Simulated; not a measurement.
# GeRu3N (Ru3GeN antiperovskite): lattice stability ahead of a resistivity run

Question: is the lattice of GeRu3N (Ru3GeN antiperovskite) stable, and if so, what are its coupling constant and resistivity?

Method: DFT PBE, scalar-relativistic, plane waves, PAW.

The structure was built from a prototype and need not be the compound's stable phase.

## 1. Starting point

The structure is cubic, space group Pm-3m (No. 221). The conventional cell has a = 4.064 Å, b = 4.064 Å, c = 4.064 Å, α = 90.00°, β = 90.00°, γ = 90.00°. Ge has 12 Ru at 2.87 Å nearest. Nearest to Ru lie 2 N at 2.03 Å. Nearest to N lie 6 Ru at 2.03 Å. Farther neighbours and most contacts between anions are not listed.

## 2. Relaxing cell and atoms

Lattice constant and positions set the bands and the force constants, so the cell is relaxed first.

File input.yaml:

```yaml
crystal:
  lattice:
    - [4.06359, 0.0, 0.0]
    - [0.0, 4.06359, 0.0]
    - [0.0, 0.0, 4.06359]
  atoms:
    - { symbol: Ge, position: [0.0, 0.0, 0.0] }
    - { symbol: Ru, position: [0.5, 0.5, 0.0] }
    - { symbol: Ru, position: [0.5, 0.0, 0.5] }
    - { symbol: Ru, position: [0.0, 0.5, 0.5] }
    - { symbol: "N", position: [0.5, 0.5, 0.5] }
kpoints:
  mp_grid: { grid: [6, 6, 6] }
hamiltonian:
  xc: pbe
scf:
  occupations: { method: gaussian, width: 0.1 }
output:
  forces: true
  stress: true
  eigenvalues: true
relax:
  adjacent_minimum: "off"
  f_tol: 0.005
  max_steps: 80
  cell: { stress_tol: 0.05 }
```

Started as:

```console
$ dft run input.yaml --threads 4 --pin off --max-ram 16384MiB --backend cpu --events-out ev --progress --plain --runs-dir out
```

Numbers of over 12 decimals in the logs are rounded to 6 here.

The log of the run:

```text
Engine: dft, aarch64-unknown-linux-gnu
Pseudopotentials: kind: paw
Pseudopotential: Ge, paw, valence charge 14, recommended cutoff 420 eV (normal), Ge.paw
Pseudopotential: Ru, paw, valence charge 16, recommended cutoff 420 eV (normal), Ru.paw
Pseudopotential: N, paw, valence charge 5, recommended cutoff 420 eV (normal), N.paw
Functional definition: PBE
  parameter kappa = 0.804
  parameter beta = 0.066725
  exchange = pbe_x(kappa = kappa, mu = beta*pi^2/3)
  correlation = pbe_c(beta = beta)
Crystal: 5 atoms, lattice volume = 67.101 Å³
Basis set: ecut = 420 eV, 1357 PW (Γ), exchange–correlation on 60×60×60 points (8 copies of the dense FFT grid, shifted against one another)
Bands: 41, of which v1, the nominal top of the filled ones, is band 34 counted from 1 (33 counted from 0)
Symmetry: 48 space group operations
Space group: Pm-3m (ITA 221), of the structure as read, at distance tolerance 4.1e-5 Å
k-points: 20 of 216
Non-local potential: Ge, projectors of the file, l = 0: 2, l = 1: 2, l = 2: 3, l = 3: 1
Non-local potential: Ru, projectors of the file, l = 0: 3, l = 1: 2, l = 2: 2, l = 3: 1
Non-local potential: N, projectors of the file, l = 0: 2, l = 1: 2, l = 2: 1
PAW form: soft (Blöchl's): semilocal exchange-correlation on the pseudo side does not see the compensation charge
PAW one-centre angular grid: Ge, 590 points (default); XC on 64 Gauss nodes
PAW one-centre angular grid: Ru, 590 points (default); XC on 64 Gauss nodes
PAW one-centre angular grid: N, 110 points (default); XC on 64 Gauss nodes
Initial density: superposition of atomic densities (neutral atoms: chi_scale 0, normalization atom), corrected by the library's trained network
Initial wavefunctions: pseudopotential atomic-orbital guess
Functional: x = pbe(κ = 0.804, μ = 0.219515), c = pbe(β = 0.066725)
SCF iter   1: F=—  HF=-22313.809747 eV  |F-HF|=—  |Δ(HF+E_count)|=         —  Δρ=8.52e-3  dr2=1.42e-2  ethr=1.77e-3  ⟨swp⟩=5.3  Hψ=2804  notcnv=0
preconditioner: auto → Kerker (q_TF=auto, 2.728 Å⁻¹)  [metal: Δε(μ)=0.079 eV  Ē_g=11.803 eV  σ=0.100 eV  W_gap=0.41  n_scr=26 (ndim 8)  ℏωp=29.7 eV  f_vac=0.000  D(μ)=3.51/eV (n_scr^D=26)]
SCF iter   2: F=—  HF=-22313.811706 eV  |F-HF|=—  |Δ(HF+E_count)|=   1.96e-3  Δρ=4.51e-3  dr2=3.81e-3  ethr=2.12e-5  ⟨swp⟩=2.0  Hψ=1185  notcnv=0
SCF iter   3: F=—  HF=-22313.812376 eV  |F-HF|=—  |Δ(HF+E_count)|=   6.70e-4  Δρ=5.21e-4  dr2=8.58e-5  ethr=5.69e-6  ⟨swp⟩=2.6  Hψ=1363  notcnv=0
SCF iter   4: F=—  HF=-22313.812431 eV  |F-HF|=—  |Δ(HF+E_count)|=   5.50e-5  Δρ=1.70e-4  dr2=1.47e-5  ethr=1.28e-7  ⟨swp⟩=2.0  Hψ=1193  notcnv=0
SCF iter   5: F=—  HF=-22313.812427 eV  |F-HF|=—  |Δ(HF+E_count)|=   3.73e-6  Δρ=6.46e-5  dr2=2.61e-6  ethr=2.19e-8  ⟨swp⟩=2.0  Hψ=1041  notcnv=0
SCF iter   6: F=—  HF=-22313.812427 eV  |F-HF|=—  |Δ(HF+E_count)|=   1.96e-7  Δρ=1.53e-5  dr2=2.65e-7  ethr=3.90e-9  ⟨swp⟩=2.0  Hψ=968  notcnv=0
SCF iter   7: F=-22313.812427 eV  HF=-22313.812427 eV  |F-HF|=3.64e-12  |Δ(HF+E_count)|=   4.33e-8  Δρ=3.69e-6  dr2=4.41e-9  ethr=1.49e-10  ⟨swp⟩=7.1  Hψ=2861  notcnv=0
SCF 1 converged in 7 iterations: F = -22313.812427 eV  dr2 = 4.41e-9
  greatest PAW one-centre occupation: 0.998 electrons in one spin orbital (limit 2), on the Ge atom at site 0 (counted from 0), in its partial waves of l = 2
relax step   1: F+E_penalty+E_count = -22313.81242703 eV  Δ(F+E_penalty+E_count) = +0.000e0 eV  max|allowed force component| = 3.261e-28 eV/Å  Δτ_max = 0.0000 Å  P = -7.590 GPa  Ω = 67.101 Å³  (7 SCF iters, dr2 threshold 1.00e-7 eV, accepted)
Crystal: 5 atoms, lattice volume = 64.228 Å³
Basis set: ecut = 420 eV, 1237 PW (Γ), exchange–correlation on 60×60×60 points (8 copies of the dense FFT grid, shifted against one another)
Initial density: handed on by an earlier stage of this run
Initial wavefunctions: those handed on with the density
iter 1 solved again at ethr=4.77e-5 eV; its pass at ethr=3.10e-3 eV (dr2=3.20e-2 eV) is discarded
SCF iter   1: F=—  HF=-22313.872298 eV  |F-HF|=—  |Δ(HF+E_count)|=         —  Δρ=6.88e-3  dr2=3.22e-2  ethr=4.77e-5  ⟨swp⟩=1.2  Hψ=3371  notcnv=0
preconditioner: auto → Kerker (q_TF=auto, 2.748 Å⁻¹)  [metal: Δε(μ)=0.063 eV  Ē_g=12.137 eV  σ=0.100 eV  W_gap=0.33  n_scr=26 (ndim 8)  ℏωp=30.4 eV  f_vac=0.000  D(μ)=3.95/eV (n_scr^D=32)]
SCF iter   2: F=—  HF=-22313.867077 eV  |F-HF|=—  |Δ(HF+E_count)|=   5.22e-3  Δρ=3.36e-3  dr2=8.08e-3  ethr=4.77e-5  ⟨swp⟩=1.4  Hψ=846  notcnv=0
SCF iter   3: F=—  HF=-22313.865516 eV  |F-HF|=—  |Δ(HF+E_count)|=   1.56e-3  Δρ=5.14e-4  dr2=1.21e-4  ethr=1.21e-5  ⟨swp⟩=2.0  Hψ=1055  notcnv=0
SCF iter   4: F=—  HF=-22313.865492 eV  |F-HF|=—  |Δ(HF+E_count)|=   2.46e-5  Δρ=1.24e-4  dr2=5.41e-6  ethr=1.81e-7  ⟨swp⟩=2.0  Hψ=1466  notcnv=0
SCF iter   5: F=—  HF=-22313.865483 eV  |F-HF|=—  |Δ(HF+E_count)|=   8.64e-6  Δρ=5.53e-5  dr2=2.06e-6  ethr=8.07e-9  ⟨swp⟩=2.0  Hψ=1191  notcnv=0
SCF iter   6: F=-22313.865483 eV  HF=-22313.865483 eV  |F-HF|=2.37e-7  |Δ(HF+E_count)|=   1.64e-7  Δρ=1.84e-5  dr2=3.77e-7  ethr=7.46e-10  ⟨swp⟩=2.9  Hψ=3013  notcnv=0
SCF 2 converged in 6 iterations: F = -22313.865483 eV  dr2 = 3.77e-7
relax step   2: F+E_penalty+E_count = -22313.86548267 eV  Δ(F+E_penalty+E_count) = -5.306e-2 eV  max|allowed force component| = 1.052e-29 eV/Å  Δτ_max = 0.0000 Å  P = +2.535 GPa  Ω = 64.228 Å³  energy of the carried Pulay correction = +3.813e-3 eV  (6 SCF iters, dr2 threshold 5.00e-7 eV, accepted)
Crystal: 5 atoms, lattice volume = 64.924 Å³
Basis set: ecut = 420 eV, 1309 PW (Γ), exchange–correlation on 60×60×60 points (8 copies of the dense FFT grid, shifted against one another)
iter 1 solved again at ethr=3.07e-6 eV; its pass at ethr=3.10e-3 eV (dr2=2.06e-3 eV) is discarded
SCF iter   1: F=—  HF=-22313.870066 eV  |F-HF|=—  |Δ(HF+E_count)|=         —  Δρ=1.75e-3  dr2=2.11e-3  ethr=3.07e-6  ⟨swp⟩=2.1  Hψ=3419  notcnv=0
preconditioner: auto → Kerker (q_TF=auto, 2.743 Å⁻¹)  [metal: Δε(μ)=0.050 eV  Ē_g=12.040 eV  σ=0.100 eV  W_gap=0.27  n_scr=26 (ndim 8)  ℏωp=30.2 eV  f_vac=0.000  D(μ)=3.82/eV (n_scr^D=32)]
SCF iter   2: F=—  HF=-22313.869734 eV  |F-HF|=—  |Δ(HF+E_count)|=   3.31e-4  Δρ=8.60e-4  dr2=5.37e-4  ethr=3.07e-6  ⟨swp⟩=1.6  Hψ=852  notcnv=0
SCF iter   3: F=—  HF=-22313.869633 eV  |F-HF|=—  |Δ(HF+E_count)|=   1.01e-4  Δρ=1.27e-4  dr2=6.62e-6  ethr=8.01e-7  ⟨swp⟩=2.0  Hψ=1046  notcnv=0
SCF iter   4: F=—  HF=-22313.869631 eV  |F-HF|=—  |Δ(HF+E_count)|=   2.25e-6  Δρ=2.82e-5  dr2=3.76e-7  ethr=9.89e-9  ⟨swp⟩=2.0  Hψ=1287  notcnv=0
iter 5 did not close the SCF: its close was put off for the readings that it lacked (scf_convergence_deferred on its scf_iter line)
SCF iter   5: F=-22313.869630 eV  HF=-22313.869630 eV  |F-HF|=9.29e-8  |Δ(HF+E_count)|=   5.84e-7  Δρ=1.31e-5  dr2=1.42e-7  ethr=5.62e-10  ⟨swp⟩=2.0  Hψ=1160  notcnv=0
SCF iter   6: F=-22313.869630 eV  HF=-22313.869630 eV  |F-HF|=7.46e-9  |Δ(HF+E_count)|=   1.24e-8  Δρ=3.56e-6  dr2=1.24e-8  ethr=2.12e-10  ⟨swp⟩=2.4  Hψ=2659  notcnv=0
SCF 3 converged in 6 iterations: F = -22313.869630 eV  dr2 = 1.24e-8
relax step   3: F+E_penalty+E_count = -22313.86963009 eV  Δ(F+E_penalty+E_count) = -4.147e-3 eV  max|allowed force component| = 2.130e-29 eV/Å  Δτ_max = 0.0000 Å  P = -0.164 GPa  Ω = 64.924 Å³  energy of the carried Pulay correction = +2.874e-3 eV  (6 SCF iters, dr2 threshold 5.00e-7 eV, accepted)
[...]
relax step   4: F+E_penalty+E_count = -22313.86970989 eV  Δ(F+E_penalty+E_count) = -7.980e-5 eV  max|allowed force component| = 5.301e-29 eV/Å  Δτ_max = 0.0000 Å  P = -0.003 GPa  Ω = 64.882 Å³  energy of the carried Pulay correction = +2.932e-3 eV  (6 SCF iters, dr2 threshold 6.75e-8 eV, accepted)
Basis set: ecut = 420 eV, 1309 PW (Γ), exchange–correlation on 54×54×54 points (8 copies of the dense FFT grid, shifted against one another)
Initial wavefunctions: pseudopotential atomic-orbital guess (no wavefunctions were taken with the density)
iter 1 solved again at ethr=1.23e-7 eV; its pass at ethr=3.10e-3 eV (dr2=8.26e-5 eV) is discarded
SCF iter   1: F=—  HF=-22313.867393 eV  |F-HF|=—  |Δ(HF+E_count)|=         —  Δρ=1.36e-4  dr2=1.87e-6  ethr=1.23e-7  ⟨swp⟩=3.0  Hψ=4892  notcnv=0
preconditioner: auto → Kerker (q_TF=auto, 2.743 Å⁻¹)  [metal: Δε(μ)=0.054 eV  Ē_g=12.049 eV  σ=0.100 eV  W_gap=0.28  n_scr=26 (ndim 8)  ℏωp=30.2 eV  f_vac=0.000  D(μ)=3.84/eV (n_scr^D=32)]
SCF iter   2: F=—  HF=-22313.867008 eV  |F-HF|=—  |Δ(HF+E_count)|=   3.85e-4  Δρ=7.14e-5  dr2=5.10e-7  ethr=2.79e-9  ⟨swp⟩=2.0  Hψ=1435  notcnv=0
SCF iter   3: F=—  HF=-22313.867008 eV  |F-HF|=—  |Δ(HF+E_count)|=   5.14e-7  Δρ=1.14e-5  dr2=3.19e-8  ethr=7.61e-10  ⟨swp⟩=2.5  Hψ=1427  notcnv=0
SCF iter   4: F=—  HF=-22313.867008 eV  |F-HF|=—  |Δ(HF+E_count)|=  5.75e-10  Δρ=5.14e-6  dr2=1.09e-8  ethr=4.76e-11  ⟨swp⟩=2.0  Hψ=943  notcnv=0
SCF iter   5: F=—  HF=-22313.867008 eV  |F-HF|=—  |Δ(HF+E_count)|=  4.18e-10  Δρ=9.85e-7  dr2=2.07e-10  ethr=1.63e-11  ⟨swp⟩=2.0  Hψ=1129  notcnv=0
SCF iter   6: F=-22313.867008 eV  HF=-22313.867008 eV  |F-HF|=1.46e-11  |Δ(HF+E_count)|=  2.36e-10  Δρ=3.08e-7  dr2=3.21e-11  ethr=1.00e-12  ⟨swp⟩=4.2  Hψ=2746  notcnv=0
SCF 5 converged in 6 iterations: F = -22313.867008 eV  dr2 = 3.21e-11
relax step   5: F+E_penalty+E_count = -22313.86700824 eV  Δ(F+E_penalty+E_count) = +2.702e-3 eV  max|allowed force component| = 2.261e-28 eV/Å  Δτ_max = 0.0000 Å  P = -0.035 GPa  Ω = 64.882 Å³  stress off target by 3.54e-2 GPa  SCF on the basis re-selected at this cell (its energy is not comparable with the rows above)  (6 SCF iters)
basis re-selected at this cell: Δ(F+E_penalty+E_count) = +2.702e-3 eV, ΔP = -0.032 GPa vs the last step (what re-selecting the basis moved, of the pressure what is left beyond the Pulay correction that the steps carried, after the strain that the cell walked since its last selection, with what the two solves' SCF thresholds leave and, on support functions, any second-order correction that the steps lacked; it is no measure of the basis error at this ecutwfc). The dense FFT grid was sized anew with the basis: this SCF ran on 27×27×27 points, the steps before it on 30×30×30, so part of this shift can come from that change (see relax.cell in the input reference). [rest of the remark cut]
SCF converged after 6 iterations
Free energy (F): -22313.867008 eV
Harris-Foulkes:  -22313.867008 eV  (|F-HF|=1.46e-11)
Internal energy: -22313.847813 eV  (E = F + TS)
E sigma→0 (E₀):  -22313.857410 eV
Entropy (-TS):   -0.019196 eV (-3.839 meV/atom)
Fermi energy:    19.594184 eV
--- Per-component energies (eV) ---
  E_band       = -316.671405
  E_kinetic    = 1791.697266
  E_local      = -6350.152057  (includes V_loc(G=0)·N_el)
  E_nonlocal   = 1501.794934
  E_hartree    = 2300.073504
  E_xc         = -706.088372
  E_vxc        = -857.312236  (∫ρ·V_xc dr)
  E_paw        = -12533.669909  (= ΣΔE_a)
  E_vpaw       = -1002.846130  (= ΣTr[D̂ρ^β])
  E_aug_tail   = -0.000211  (compensation charges beyond the density's cutoff)
  E_ewald      = -8317.502967
  E_smearing   = -0.019196  (= −TS)
  E_closure    = -0.000000  (closes the sum)
  Σ components = -22313.867008   (vs F -22313.867008, Δ=0.00e0)
--- Forces (eV/Å), atoms counted from 1 ---
  atom   1  Ge     0.00000000    -0.00000000     0.00000000
  atom   2  Ru    -0.00000000    -0.00000000     0.00000000
  atom   3  Ru     0.00000000     0.00000000     0.00000000
  atom   4  Ru     0.00000000     0.00000000    -0.00000000
  atom   5  N      0.00000000     0.00000000     0.00000000
  max |Σ_I F_I| component: 2.16e-28 eV/Å
--- Stress (GPa, compression-positive) ---
       -0.035372       0.000000      -0.000000
        0.000000      -0.035372       0.000000
       -0.000000       0.000000      -0.035372
  P = ⅓ Tr σ = -0.0354 GPa (-0.354 kbar)
--- Band table (eV; the first three rows and the last of 20) ---
  k-point 0: bands = [... 30 lower, 18.4734, 18.4734, 19.3066, 19.3066, 19.3066, 20.4565, 20.4565, 20.4565, ... 3 higher]
  k-point 1: bands = [... 30 lower, 18.0739, 18.4785, 19.8367, 19.8977, 19.8977, 20.2063, 20.4573, 20.6390, ... 3 higher]
  k-point 2: bands = [... 30 lower, 17.8236, 18.4546, 19.4996, 19.6635, 19.6635, 20.4588, 20.4650, 22.0544, ... 3 higher]
  k-point 19: bands = [... 30 lower, 16.7845, 18.8938, 18.8938, 19.8238, 20.2428, 20.2428, 20.2428, 22.6281, ... 3 higher]
--- Relaxed structure (4 steps of the walk, 4 accepted, 1 SCFs on fresh bases) ---
  F+E_penalty+E_count = -22313.86700824 eV   max|allowed force component| = 2.261e-28 eV/Å   (the final SCF, on the basis selected at the relaxed cell)
  cell:  # Å, volume = 64.8815 Å³
    - [4.018281, 0, 0]
    - [0, 4.018281, 0.0]
    - [0, 0.0, 4.018281]
  atoms:
    - { symbol: Ge, position: [0, 0, 0] }
    - { symbol: Ru, position: [0.500000, 0.500000, 0] }
    - { symbol: Ru, position: [0.500000, 0, 0.500000] }
    - { symbol: Ru, position: [0, 0.500000, 0.500000] }
    - { symbol: N, position: [0.500000, 0.500000, 0.500000] }
```

It took 9.5 s on 4 threads of Arm Neoverse V1, shared host; peak memory 0.42 GiB.

This run has no spin polarisation although its electron count is odd.

Step by step:

```csv
step,energy less that of the first step (eV),largest force component (eV/Å),pressure (GPa),volume (Å³)
1,0.0000,0.0000,-7.59,67.10
2,-0.0531,0.0000,2.53,64.23
3,-0.0572,0.0000,-0.16,64.92
4,-0.0573,0.0000,0.00,64.88
5*,-0.0546,0.0000,-0.04,64.88
```

Relaxation steps marked * repeat the geometry before them on a plane-wave basis chosen anew for their cell, so energy and pressure can jump there.

Forces are held to the 48 operations that the run works with; a distortion that breaks them can't arise in this run.

```csv
"conventional cell, symmetrised",before,after,change
a (Å),4.064,4.018,-1.1 %
b (Å),4.064,4.018,-1.1 %
c (Å),4.064,4.018,-1.1 %
volume (Å³/atom),13.42,12.98,-3.3 %
```

Numbers from this step:

| Item | Value |
| --- | --- |
| pressure | -0.03537 GPa |
| volume per atom | 12.98 Å³ |
| metallic on mesh | yes |
| gap on the k-mesh | 0 eV |

The largest force is now zero by symmetry and the largest stress component 0.035 GPa, small enough for phonons.

[end of part 1 of 2]

[Logs are printed without paths, hosts, clocks, repeated set-up lines and the standing remarks that a program may print on its own settings, such as how far it seeks lower states.]

[Hosts, paths, dates, database ids (printed as entryN), source tags and the programs' standing remarks are cut or masked in the printed files.]
